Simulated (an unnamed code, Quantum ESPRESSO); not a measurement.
## CdS (001), wurtzite: a film clamped to its substrate

A thin film takes the in-plane lattice of its substrate and is free along the normal. How do the free axis and the stress follow the misfit? The strained cell has c along the film normal; unstrained it is a = 4.1242 Å, b = 4.1242 Å, c = 6.7098 Å, α = 90.00°, β = 90.00°, γ = 120.00°, with 4 atoms.

Calculated with the unnamed code, PBEsol, PAW files of the set soft_1, cutoff 600 eV, Fermi–Dirac smearing 0.02 eV, k-mesh 8×8×4, no spin polarisation, no spin-orbit coupling.

Relaxed positions at 0 %:

```csv
atom,x,y,z
Cd,0.3333,0.6667,0.9999
Cd,0.6667,0.3333,0.4999
S,0.6667,0.3333,0.1234
S,0.3333,0.6667,0.6234
```

```csv
ε∥ (%),a (Å),c (Å),ε⊥ (%),"σ (GPa, tension positive)"
−3,4.0005,6.9004,2.842,−2.95
−1,4.0830,6.7738,0.954,−0.95
0,4.1242,6.7098,0.000,0.00
1,4.1655,6.6475,−0.928,0.95
2,4.2067,6.5819,−1.906,1.85
3,4.2480,6.5171,−2.871,2.71
```

**Question.** A film of this kind shows the reflection with d = c/6 at 2θ = 85.074° (Cu Kα1, λ = 1.5406 Å). What are its in-plane strain and stress?

Least squares with y = y0 + y1 ε + y2 ε² (ε in %) gives ε⊥ = 0.010 + (−0.9513) ε + (−0.0027) ε² and σ = 0.01 + (0.945) ε + (−0.014) ε² GPa. The linear terms put the ratio of free to applied strain at −0.951 and the biaxial modulus at 94 GPa.

Bragg's law gives c = 6λ/(2 sin θ) = 6.8363 Å, so ε⊥ = 1.886 %. Solving the quadratic for the root near zero gives ε∥ = −1.98 % and σ = −1.92 GPa. The run was made at −2 % and its stress is −1.96 GPa.

With c as the unique axis, zero normal stress gives ε⊥/ε∥ = −2C13/C33 for relaxed atoms, so 2C13/C33 is about 0.95.

The negative ε² term means that the crystal stiffens in compression and softens in tension.

The same fit over all rows at other levels or in other programs gives the strain ratio = −1.006 with PBEsol (Quantum ESPRESSO, GBRV).

Measured cost of this study's runs, whether or not they are used above (PBEsol, CdS, 4 atoms, k-mesh 8×8×4), on shared hosts:

| program | run | cutoff | hardware | runs | wall time |
| --- | --- | --- | --- | --- | --- |
| unnamed code | cell relaxation | 600 eV | 8 threads of Arm Neoverse V2 | 1 | 4.4 s |
| unnamed code | cell relaxation and bands | 600 eV | 8 threads of Arm Neoverse V2 | 7 | 5.7 to 11 s each |

[Logs are printed without paths, hosts, clocks, repeated set-up lines and the standing remarks that a program may print on its own settings, such as how far it seeks lower states.]

[This study's Quantum ESPRESSO runs used version 7.5.]
